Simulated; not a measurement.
**What NaNF6 (built on the sites of a database entry of NaSbF6) distorts into**

Wanted: the energy along a soft mode of NaNF6 (built on the sites of a database entry of NaSbF6) and the structure at the end.

Calculated with an electronic-structure code; DFT PBEsol, scalar-relativistic, plane waves, PAW.

The structure was built from a prototype and need not be the compound's stable phase.

### 1. The starting structure

It takes space group Fm-3m (No. 225, cubic). Conventional cell: a = 7.777 Å, b = 7.777 Å, c = 7.777 Å, α = 90.00°, β = 90.00°, γ = 90.00°. Nearest to Na lie 6 F at 2.33 Å. Nearest to N lie 6 F at 1.55 Å. Nearest to F lie 1 N at 1.55 Å and 1 Na at 2.33 Å. Farther neighbours and most contacts between anions are not listed.

As a file:

```cif
data_structure
_symmetry_space_group_name_H-M 'P 1'
_symmetry_Int_Tables_number 1
_cell_length_a 5.4989
_cell_length_b 5.4989
_cell_length_c 5.4989
_cell_angle_alpha 60.000
_cell_angle_beta 60.000
_cell_angle_gamma 60.000
_cell_volume 117.58
loop_
_atom_site_label
_atom_site_type_symbol
_atom_site_fract_x
_atom_site_fract_y
_atom_site_fract_z
_atom_site_occupancy
Na1 Na 0.50000 0.50000 0.50000 1
N2 N 0.00000 0.00000 0.00000 1
F3 F 0.80014 0.19986 0.19986 1
F4 F 0.19986 0.80014 0.19986 1
F5 F 0.19986 0.80014 0.80014 1
F6 F 0.80014 0.19986 0.80014 1
F7 F 0.19986 0.19986 0.80014 1
F8 F 0.80014 0.80014 0.19986 1
```

### 2. The dispersion

The cell comes from relaxations at this level that are not shown. Stability and thermal properties need the whole zone. Linear response on a 2×2×2 q mesh gives force constants as far as a supercell of that size would, and the tensors from the zone-centre run are typed in so that the long-range dipole term is interpolated apart.

File input.yaml:

```yaml
crystal:
  lattice:
    - [0.0, 3.8883187031, 3.8883187031]
    - [3.8883187031, 0.0, 3.8883187031]
    - [3.8883187031, 3.8883187031, 0.0]
  atoms:
    - { symbol: Na, position: [0.5, 0.5, 0.5] }
    - { symbol: "N", position: [0.0, 0.0, 0.0] }
    - { symbol: F, position: [0.8001369953, 0.1998630047, 0.1998630047] }
    - { symbol: F, position: [0.1998630047, 0.8001369953, 0.1998630047] }
    - { symbol: F, position: [0.1998630047, 0.8001369953, 0.8001369953] }
    - { symbol: F, position: [0.8001369953, 0.1998630047, 0.8001369953] }
    - { symbol: F, position: [0.1998630047, 0.1998630047, 0.8001369953] }
    - { symbol: F, position: [0.8001369953, 0.8001369953, 0.1998630047] }
kpoints:
  mp_grid: { grid: [6, 6, 6] }
hamiltonian:
  xc: pbesol
scf:
  occupations: { method: fixed }
output:
  eigenvalues: true
phonons:
  method: dfpt
  qmesh: [2, 2, 2]
  temperatures: { t_max: 1000, t_step: 50 }
  qpath:
    path:
      - [[0.0, 0.0, 0.0], [0.5, 0.0, 0.5], [0.625, 0.25, 0.625]]
      - [[0.375, 0.375, 0.75], [0.0, 0.0, 0.0], [0.5, 0.5, 0.5], [0.5, 0.25, 0.75], [0.5, 0.0, 0.5]]
    npoints: 10
  non_analytic_term:
    high_frequency_dielectric_tensor: [[1.9293, 0.0, 0.0], [0.0, 1.9293, 0.0], [0.0, 0.0, 1.9293]]
    born_effective_charges:
      - { species: Na, tensor: [[1.2919, 0.0, 0.0], [0.0, 1.2919, 0.0], [0.0, 0.0, 1.2919]] }
      - { species: "N", tensor: [[3.3514, 0.0, 0.0], [0.0, 3.3514, 0.0], [0.0, 0.0, 3.3514]] }
      - { species: F, tensor: [[-1.6037, 0.0, 0.0], [0.0, -0.359, 0.0], [0.0, 0.0, -0.359]] }
      - { species: F, tensor: [[-0.359, 0.0, 0.0], [0.0, -1.6037, 0.0], [0.0, 0.0, -0.359]] }
      - { species: F, tensor: [[-1.6037, 0.0, 0.0], [0.0, -0.359, 0.0], [0.0, 0.0, -0.359]] }
      - { species: F, tensor: [[-0.359, 0.0, 0.0], [0.0, -1.6037, 0.0], [0.0, 0.0, -0.359]] }
      - { species: F, tensor: [[-0.359, 0.0, 0.0], [0.0, -0.359, 0.0], [0.0, 0.0, -1.6037]] }
      - { species: F, tensor: [[-0.359, 0.0, 0.0], [0.0, -0.359, 0.0], [0.0, 0.0, -1.6037]] }
    source: "zone-centre run at this cell"
```

The run is started by

```sh
> dft run input.yaml --threads 8 --pin off --max-ram 14336MiB --backend cpu --events-out ev --progress --plain --runs-dir out
```

Numbers of over 12 decimals in the logs are rounded to 6 here.

Output:

```text
Warning: phonons: the dynamical matrix that this run interpolates holds no multipole term above the dipole-dipole one, and a site of this crystal is no centre of inversion, so its interpolated transverse optical and acoustic branches and sound speeds can stay off near Gamma, and the density of states and the thermodynamics with them. What a run solves at a wave vector of phonons.qpoints, Gamma apart, where the deck admits one, is free of this, and under fd what a larger phonons.supercell samples
Engine: dft, aarch64-unknown-linux-gnu
Pseudopotentials: kind: paw
Pseudopotential: Na, paw, valence charge 9, recommended cutoff 420 eV (normal), Na.paw
Pseudopotential: N, paw, valence charge 5, recommended cutoff 420 eV (normal), N.paw
Pseudopotential: F, paw, valence charge 7, recommended cutoff 420 eV (normal), F.paw
Functional definition: PBEsol
  exchange = pbesol_x
  correlation = pbesol_c
Crystal: 8 atoms, lattice volume = 117.575 Å³
Basis set: ecut = 420 eV, 2277 PW (Γ), exchange–correlation on 80×80×80 points (8 copies of the dense FFT grid, shifted against one another)
Bands: 36, of which v1, the nominal top of the filled ones, is band 28 counted from 1 (27 counted from 0)
Symmetry: 48 space group operations
k-points: 16 of 216
Non-local potential: Na, projectors of the file, l = 0: 3, l = 1: 2, l = 2: 1
Non-local potential: N, projectors of the file, l = 0: 2, l = 1: 2, l = 2: 1
Non-local potential: F, projectors of the file, l = 0: 2, l = 1: 2, l = 2: 1
PAW form: soft (Blöchl's): semilocal exchange-correlation on the pseudo side does not see the compensation charge
PAW frozen core: Na, regenerated for the run's functional, and the local potential with it (the file was generated under x = pbe(κ = 0.804, μ = 0.219515), c = pbe(β = 0.066725))
PAW frozen core: N, regenerated for the run's functional, and the local potential with it (the file was generated under x = pbe(κ = 0.804, μ = 0.219515), c = pbe(β = 0.066725))
PAW frozen core: F, regenerated for the run's functional, and the local potential with it (the file was generated under x = pbe(κ = 0.804, μ = 0.219515), c = pbe(β = 0.066725))
PAW one-centre angular grid: Na, 110 points (default); XC on 64 Gauss nodes
PAW one-centre angular grid: N, 110 points (default); XC on 64 Gauss nodes
PAW one-centre angular grid: F, 110 points (default); XC on 64 Gauss nodes
Initial density: superposition of atomic densities (neutral atoms: chi_scale 0, normalization atom), corrected by the library's trained network
Initial wavefunctions: pseudopotential atomic-orbital guess
Functional: x = pbesol(κ = 0.804, μ = 0.123457), c = pbesol(β = 0.046)
SCF iter   1: F=—  HF=-6645.604632 eV  |F-HF|=—  |Δ(HF+E_count)|=         —  Δρ=9.05e-3  dr2=3.63e-2  ethr=1.77e-3  ⟨swp⟩=4.0  Hψ=2115  notcnv=0  defer=65
preconditioner: auto → Resta (q_TF=auto, 2.411 Å⁻¹)  ε∞=3.1  [insulator: Δε(μ)=1.841 eV  Ē_g=17.308 eV  n_scr=26 (ndim 8)  ℏωp=25.2 eV  f_vac=0.362  ε∞_Penn≈3.1]
SCF iter   2: F=—  HF=-6645.595304 eV  |F-HF|=—  |Δ(HF+E_count)|=   9.33e-3  Δρ=3.16e-3  dr2=4.33e-3  ethr=6.48e-5  ⟨swp⟩=2.8  Hψ=1147  notcnv=0  defer=91
SCF iter   3: F=—  HF=-6645.595511 eV  |F-HF|=—  |Δ(HF+E_count)|=   2.07e-4  Δρ=1.12e-3  dr2=1.48e-3  ethr=7.73e-6  ⟨swp⟩=3.0  Hψ=860  notcnv=0  defer=92
SCF iter   4: F=—  HF=-6645.595348 eV  |F-HF|=—  |Δ(HF+E_count)|=   1.64e-4  Δρ=4.71e-4  dr2=1.77e-4  ethr=2.65e-6  ⟨swp⟩=2.2  Hψ=779  notcnv=0  defer=92
SCF iter   5: F=—  HF=-6645.595428 eV  |F-HF|=—  |Δ(HF+E_count)|=   7.99e-5  Δρ=8.40e-5  dr2=1.55e-5  ethr=3.16e-7  ⟨swp⟩=2.2  Hψ=750  notcnv=0  defer=64
SCF iter   6: F=—  HF=-6645.595444 eV  |F-HF|=—  |Δ(HF+E_count)|=   1.69e-5  Δρ=2.08e-5  dr2=1.18e-6  ethr=2.77e-8  ⟨swp⟩=2.1  Hψ=664  notcnv=0  defer=64
SCF iter   7: F=—  HF=-6645.595447 eV  |F-HF|=—  |Δ(HF+E_count)|=   2.23e-6  Δρ=5.30e-6  dr2=4.10e-8  ethr=2.11e-9  ⟨swp⟩=2.2  Hψ=730  notcnv=0  defer=61
SCF iter   8: F=—  HF=-6645.595447 eV  |F-HF|=—  |Δ(HF+E_count)|=   3.95e-8  Δρ=3.38e-6  dr2=5.34e-9  ethr=7.32e-11  ⟨swp⟩=2.0  Hψ=922  notcnv=0  defer=61
SCF iter   9: F=—  HF=-6645.595447 eV  |F-HF|=—  |Δ(HF+E_count)|=  4.18e-11  Δρ=4.42e-7  dr2=1.04e-10  ethr=9.54e-12  ⟨swp⟩=2.0  Hψ=847  notcnv=0  defer=61
SCF iter  10: F=—  HF=-6645.595447 eV  |F-HF|=—  |Δ(HF+E_count)|=  3.27e-10  Δρ=1.35e-7  dr2=1.26e-11  ethr=1.00e-12  ⟨swp⟩=10.9  Hψ=3068  notcnv=0
SCF iter  11: F=-6645.595447 eV  HF=-6645.595447 eV  |F-HF|=3.64e-12  |Δ(HF+E_count)|=  1.18e-11  Δρ=3.42e-8  dr2=6.60e-13  ethr=1.00e-12  ⟨swp⟩=5.0  Hψ=2180  notcnv=0
SCF 1 converged in 11 iterations: F = -6645.595447 eV  dr2 = 6.60e-13
  greatest PAW one-centre occupation: 0.999 electrons in one spin orbital (limit 2), on the Na atom at site 0 (counted from 0), in its partial waves of l = 0
NSCF: frozen V_eff on 16 k-points
NSCF: frozen V_eff on 46 k-points
DFPT response loops at q = (0, 0, 0) (fractional): preconditioner auto → none (the input reference at scf.mixing.eps_inf says where Resta's filter doesn't serve); β = 0.50; Broyden in place of MSR1
NSCF: frozen V_eff on 224 k-points
DFPT response loops at q = (0, 0, -0.5) (fractional): mixed as the last ones told, above
NSCF: frozen V_eff on 136 k-points
DFPT response loops at q = (0, -0.5, -0.5) (fractional): mixed as the last ones told, above
SCF converged after 11 iterations
Free energy (F): -6645.595447 eV
Harris-Foulkes:  -6645.595447 eV  (|F-HF|=3.64e-12)
Internal energy: -6645.595447 eV  (E = F + TS)
E sigma→0 (E₀):  -6645.595447 eV
Fermi energy:    -1.940786 eV
--- Per-component energies (eV) ---
  E_band       = -696.487539
  E_kinetic    = 1469.489033
  E_local      = -6559.243581  (includes V_loc(G=0)·N_el)
  E_nonlocal   = 603.261616
  E_hartree    = 2480.011970
  E_xc         = -562.385828
  E_vxc        = -724.345231  (∫ρ·V_xc dr)
  E_paw        = -1531.882022  (= ΣΔE_a)
  E_vpaw       = -445.685836  (= ΣTr[D̂ρ^β])
  E_aug_tail   = 0.012567  (compensation charges beyond the density's cutoff)
  E_ewald      = -2545.196648
  E_core_change = 0.337448  (= ΣΔE_core)
  E_smearing   = -0.000000  (= −TS)
  E_closure    = 0.000000  (closes the sum)
  Σ components = -6645.595447   (vs F -6645.595447, Δ=0.00e0)
--- Band table (eV; the first three rows and the last of 16) ---
  k-point 0: bands = [... 24 lower, -2.9917, -1.9408, -1.9408, -1.9408, -0.0626, 3.6983, 3.6983, 3.6983, ... 4 higher]
  k-point 1: bands = [... 24 lower, -2.9760, -1.9739, -1.9739, -1.9596, 0.0698, 3.6039, 3.7580, 3.7580, ... 4 higher]
  k-point 2: bands = [... 24 lower, -2.9431, -2.0373, -2.0373, -1.9988, 0.3337, 3.4077, 3.8760, 3.8760, ... 4 higher]
  k-point 15: bands = [... 24 lower, -3.0694, -2.1779, -2.1149, -1.9991, 0.5453, 3.7505, 3.8463, 3.8951, ... 4 higher]
--- Phonons (Γ-DFPT): 4 representative perturbations + reference (Σ response iterations 16) ---
  ASR residual: 2.456e-4 → 0.000e0 eV/Å²; symmetrization residual: 2.911e-6 eV/Å²
  ASR residual per site (eV/Å²): 2.46e-4 6.24e-5 7.18e-5 7.18e-5 7.18e-5 7.18e-5 7.18e-5 7.18e-5
  Γ frequencies (cm⁻¹): -69.87 -69.87 -69.87 0.00 0.00 0.00 105.37 105.37 105.37 308.18 308.18 308.18 322.01 322.01 346.72 346.72 346.72 465.17 465.17 465.17 617.17 691.24 691.24 691.24
--- Phonons (arbitrary-q DFPT): 3 irreducible q on the 2×2×2 mesh ---
  q = [0.0000, 0.0000, 0.0000] (star 1, of the zone-centre solve; hermiticity 3.19e-7, symmetrization 1.02e-13): -69.87 -69.87 -69.87 0.00 0.00 0.00 105.37 105.37 105.37 308.18 308.18 308.18 322.01 322.01 346.72 346.72 346.72 465.17 465.17 465.17 617.17 691.24 691.24 691.24
  q = [0.0000, 0.0000, -0.5000] (star 4, 4 solved perturbations in 316 linear systems a pass and spin channel, the states on 112 of 216 k-point pairs; hermiticity 2.71e-7, symmetrization 1.20e-13): -69.44 -69.44 -67.47 42.05 42.05 77.74 127.46 127.46 173.79 307.56 308.68 308.68 319.96 319.96 338.00 338.00 461.29 464.39 464.39 464.80 618.05 676.25 676.25 781.42
  q = [0.0000, -0.5000, -0.5000] (star 3, 9 solved perturbations in 366 linear systems a pass and spin channel, the states on 68 of 216 k-point pairs; hermiticity 4.94e-7, symmetrization 3.32e-13): -69.64 -63.81 -63.81 -15.10 -10.09 -10.09 112.15 112.15 122.60 308.62 308.95 308.95 319.17 368.38 368.38 388.23 403.41 463.67 463.67 465.38 616.45 696.61 696.61 715.88
  sum rule: each row above includes the acoustic sum rule's correction from the zone centre's row sums; it moved no ω² by more than (1.70 cm⁻¹)²
  mesh force constants: q→R imaginary residual 2.45e-17; ASR residual 2.456e-4 → 0.000e0 eV/Å²; symmetrization residual 2.132e-14 eV/Å²
  interpolated dispersion: 63 rows × 24 modes
  density of states and harmonic sums: on the 14×14×14 q-mesh, interpolated from the force constants of a 2×2×2 supercell (with the dipole–dipole term of supplied tensors)
  largest difference from the sums on the solved wave vectors: F 4.06e-1 eV, S 5.30e-4 and C_V 1.23e-4 eV/K
  zero-point energy: 0.457766 eV/cell   skipped modes (ω ≤ 0): 331, of them read as no rigid motion or as one in doubt: 328 (3.069e0 modes/cell left out, lowest -69.87 cm⁻¹)   left out of the sums: 1.28e-1 of the cell's modes: C_V's classical limit lies that fraction below 3 k_B per atom; for a crystal, a wire or a layer, F and S can be off by more, and a phonons.interpolated_qmesh denser along its periods is the remedy for the sampling
```

Wall time 60 s (8 threads of Arm Neoverse V2, shared host); peak memory 1.4 GiB.

In the SCF lines HF is the Harris–Foulkes energy and dr2 the Hartree energy of the density residual, in eV; the loop may stop once dr2 is under the threshold and the program's other checks hold. Hψ counts applications of the Hamiltonian.

This step gave:

| Item | Value |
| --- | --- |
| gap on the k-mesh | 1.878 eV |
| volume per atom | 14.70 Å³ |
| sum-rule residual before enforcement | 2.46e-4 eV/Å² |
| lowest frequency on the path | -69.87 cm⁻¹ |
| point group | m-3m |
| highest frequency on the path or at a solved wavevector | 783.5 cm⁻¹ |
| highest optical mode at the zone centre (no LO-TO term) | 691.2 cm⁻¹ |
| lowest optical zone-centre mode | -69.87 cm⁻¹ |
| lowest mode on the q mesh (acoustic modes at Γ apart) | -69.87 cm⁻¹ |

Frequencies (cm⁻¹) solved at each irreducible wavevector; negative means imaginary. Frequencies by wavevector, by row:

| q in reciprocal lattice units | star | mode 1 | mode 2 | mode 3 | mode 4 | mode 22 | mode 23 | mode 24 |
| --- | --- | --- | --- | --- | --- | --- | --- | --- |
| 0 0 0 | 1 | -69.9 | -69.9 | -69.9 | 0 | 691.2 | 691.2 | 691.2 |
| 0 0 -0.5 | 4 | -69.4 | -69.4 | -67.5 | 42 | 676.2 | 676.2 | 781.4 |
| 0 -0.5 -0.5 | 3 | -69.6 | -63.8 | -63.8 | -15.1 | 696.6 | 696.6 | 715.9 |

Interpolated from a 2×2×2 q mesh, with the LO-TO term (at Γ the limit along the path; where Γ stands inside the path, tables give the limit on arrival). Phonon branches along the path, in cm⁻¹:

| point | branch 1 | branch 2 | branch 3 | branch 4 | branch 21 | branch 22 | branch 23 | branch 24 |
| --- | --- | --- | --- | --- | --- | --- | --- | --- |
| Γ | -70 | -70 | -70 | 0 | 617 | 691 | 691 | 784 |
| halfway | -70 | -68 | -68 | 5 | 617 | 695 | 695 | 751 |
| X | -70 | -64 | -64 | -15 | 616 | 697 | 697 | 716 |
| halfway | -70 | -64 | -64 | -12 | 616 | 694 | 702 | 714 |
| U | -69 | -66 | -65 | 2 | 617 | 686 | 709 | 716 |
| jump to K | -69 | -66 | -65 | 2 | 617 | 686 | 709 | 716 |
| halfway | -69 | -69 | -68 | 9 | 618 | 677 | 697 | 768 |
| Γ | -70 | -70 | -70 | 0 | 617 | 691 | 691 | 784 |
| halfway | -70 | -70 | -69 | 33 | 618 | 684 | 684 | 782 |
| L | -69 | -69 | -68 | 42 | 618 | 676 | 676 | 781 |
| halfway | -69 | -68 | -66 | 44 | 617 | 681 | 691 | 750 |
| W | -68 | -68 | -64 | 4 | 617 | 700 | 705 | 705 |
| halfway | -69 | -65 | -64 | -10 | 617 | 698 | 699 | 712 |
| X | -70 | -64 | -64 | -15 | 616 | 697 | 697 | 716 |

Symmetry leaves 3 wavevectors to solve. The lowest mode among them, the acoustic zeros apart, lies at Γ and is imaginary, 69.9i cm⁻¹, so the energy falls along it.

### 3. The mode frozen in, largest atomic shift 0 Å

The mode followed lies at q = (0, -0.5, -0.5) with frequency 69.6i cm⁻¹, one of the unstable modes though not the softest. At small amplitude the distorted cell has space group no. 128 by a symmetry search on the positions. The undistorted cell that holds it gives the zero of energy on the same k mesh.

System of this step: NaNF6 (built on the sites of a database entry of NaSbF6). Symmetry: Fm-3m, No. 225, cubic system. The conventional cell has a = 7.777 Å, b = 7.777 Å, c = 7.777 Å, α = 90.00°, β = 90.00°, γ = 90.00°. Nearest to Na lie 6 F at 2.33 Å. N has 6 F at 1.55 Å nearest. Nearest to F lie 1 N at 1.55 Å and 1 Na at 2.33 Å. Nearest to F lie 1 N at 1.55 Å and 1 Na at 2.33 Å. Farther neighbours and most contacts between anions are not listed.

File input.yaml:

```yaml
crystal:
  lattice:
    - [0.0, -3.8883187031, -3.8883187031]
    - [0.0, 3.8883187031, -3.8883187031]
    - [7.7766374062, 0.0, 0.0]
  atoms:
    - { symbol: Na, position: [0.5, 0.5, 0.0] }
    - { symbol: Na, position: [0.0, 0.0, 0.5] }
    - { symbol: "N", position: [0.5, 0.5, 0.5] }
    - { symbol: "N", position: [0.0, 0.0, 0.0] }
    - { symbol: F, position: [0.5, 0.5, 0.6998630047] }
    - { symbol: F, position: [0.0, 0.0, 0.1998630047] }
    - { symbol: F, position: [0.8001369953, 0.1998630047, 0.0] }
    - { symbol: F, position: [0.3001369953, 0.6998630047, 0.5] }
    - { symbol: F, position: [0.5, 0.5, 0.3001369953] }
    - { symbol: F, position: [0.0, 1.0, 0.8001369953] }
    - { symbol: F, position: [0.1998630047, 0.8001369953, 0.0] }
    - { symbol: F, position: [0.6998630047, 0.3001369953, 0.5] }
    - { symbol: F, position: [0.8001369953, 0.8001369953, 0.0] }
    - { symbol: F, position: [0.3001369953, 0.3001369953, 0.5] }
    - { symbol: F, position: [0.1998630047, 0.1998630047, 0.0] }
    - { symbol: F, position: [0.6998630047, 0.6998630047, 0.5] }
kpoints:
  mp_grid: { grid: [4, 4, 4] }
hamiltonian:
  xc: pbesol
scf:
  occupations: { method: gaussian, width: 0.02 }
output:
  forces: true
  stress: true
  eigenvalues: true
```

Output:

```text
[...]
Crystal: 16 atoms, lattice volume = 235.150 Å³
Basis set: ecut = 420 eV, 4549 PW (Γ), exchange–correlation on 80×80×108 points (8 copies of the dense FFT grid, shifted against one another)
Bands: 72, of which v1, the nominal top of the filled ones, is band 56 counted from 1 (55 counted from 0)
Symmetry: 32 space group operations
[...]
k-points: 18 of 64
[...]
k-point 0: bands = [... 52 lower, -1.9448, -1.9408, -1.9408, -1.9407, -0.0626, 0.5243, 3.6983, 3.6984, ... 5 higher]
  k-point 1: bands = [... 52 lower, -1.9740, -1.9740, -1.9443, -1.9414, 0.0392, 0.4559, 3.6884, 3.7168, ... 5 higher]
  k-point 2: bands = [... 52 lower, -2.0563, -2.0563, -1.9428, -1.9428, 0.2647, 0.2647, 3.7210, 3.7210, ... 5 higher]
  k-point 17: bands = [... 52 lower, -2.0555, -2.0555, -2.0555, -2.0555, 0.5529, 0.5529, 3.7273, 3.7273, ... 5 higher]
[key lines of the parts left out:]
SCF converged after 9 iterations
Free energy (F): -13291.191138 eV
Fermi energy:    -1.001560 eV
P = ⅓ Tr σ = 0.0064 GPa (0.064 kbar)
```

Run time: 2.2 s. Hardware: 8 threads; peak memory 1 GiB.

Numbers from this step:

```
pressure                         : 0.006381 GPa
energy from the undistorted cell : 0 meV/atom
```

At this level the gap is 1.88 eV on the k-mesh of the self-consistent run, which can miss the band edges.

### 4. The mode frozen in, largest atomic shift 0.32 Å

The atoms are moved along the unstable eigenvector, the largest shift by 0.32 Å, with the cell fixed.

File input.yaml:

```yaml
crystal:
  lattice:
    - [0.0, -3.8883187031, -3.8883187031]
    - [0.0, 3.8883187031, -3.8883187031]
    - [7.7766374062, 0.0, 0.0]
  atoms:
    - { symbol: Na, position: [0.5, 0.5, 0.0] }
    - { symbol: Na, position: [0.0, 0.0, 0.5] }
    - { symbol: "N", position: [0.5, 0.5, 0.5] }
    - { symbol: "N", position: [0.0, 0.0, 0.0] }
    - { symbol: F, position: [0.5, 0.5, 0.6998630047] }
    - { symbol: F, position: [0.0, 0.0, 0.1998630047] }
    - { symbol: F, position: [0.8412858857, 0.2410118951, 0.0] }
    - { symbol: F, position: [0.2589881049, 0.6587141143, 0.5] }
    - { symbol: F, position: [0.5, 0.5, 0.3001369953] }
    - { symbol: F, position: [0.0, 1.0, 0.8001369953] }
    - { symbol: F, position: [0.1587141143, 0.7589881049, 0.0] }
    - { symbol: F, position: [0.7410118951, 0.3412858857, 0.5] }
    - { symbol: F, position: [0.7589881049, 0.8412858857, 0.0] }
    - { symbol: F, position: [0.3412858857, 0.2589881049, 0.5] }
    - { symbol: F, position: [0.2410118951, 0.1587141143, 0.0] }
    - { symbol: F, position: [0.6587141143, 0.7410118951, 0.5] }
kpoints:
  mp_grid: { grid: [4, 4, 4] }
hamiltonian:
  xc: pbesol
scf:
  occupations: { method: gaussian, width: 0.02 }
output:
  forces: true
  stress: true
  eigenvalues: true
  write_density: true
  write_potential: true
  elf: true
  volumetric_format: npy
```

Output:

```text
[...]
Crystal: 16 atoms, lattice volume = 235.150 Å³
Basis set: ecut = 420 eV, 4549 PW (Γ), exchange–correlation on 80×80×108 points (8 copies of the dense FFT grid, shifted against one another)
Bands: 72, of which v1, the nominal top of the filled ones, is band 56 counted from 1 (55 counted from 0)
Symmetry: 16 space group operations
[...]
k-points: 18 of 64
[...]
k-point 0: bands = [... 52 lower, -2.1228, -2.1017, -2.0185, -2.0185, -0.3370, 0.1848, 3.2241, 3.2241, ... 12 higher]
  k-point 1: bands = [... 52 lower, -2.1193, -2.1045, -2.0489, -2.0489, -0.2436, 0.1266, 3.2416, 3.2416, ... 12 higher]
  k-point 2: bands = [... 52 lower, -2.1251, -2.1251, -2.1114, -2.1114, -0.0405, -0.0405, 3.2836, 3.2836, ... 12 higher]
  k-point 17: bands = [... 52 lower, -2.1353, -2.1353, -2.1353, -2.1353, 0.1721, 0.1721, 3.3586, 3.3586, ... 12 higher]
[key lines of the parts left out:]
SCF converged after 8 iterations
Free energy (F): -13291.237577 eV
Fermi energy:    -1.177666 eV
P = ⅓ Tr σ = -2.1636 GPa (-21.636 kbar)
```

Wall time 2.9 s (8 threads); peak memory 1 GiB; 21 s of CPU time.

A gap read on the k-mesh alone can miss the band edges.

This step gave:

```yaml
pressure: -2.164 GPa
gap_on_the_k_mesh: 1.681 eV
energy_from_the_undistorted_cell: -2.902 meV/atom
```

The energy, extrapolated to zero smearing, is -2.90 meV/atom against the undistorted cell.

[end of part 1 of 2]

[Logs are printed without paths, hosts, clocks, repeated set-up lines and the standing remarks that a program may print on its own settings, such as how far it seeks lower states.]

[Hosts, paths, dates, database ids (printed as entryN), source tags and the programs' standing remarks are cut or masked in the printed files.]
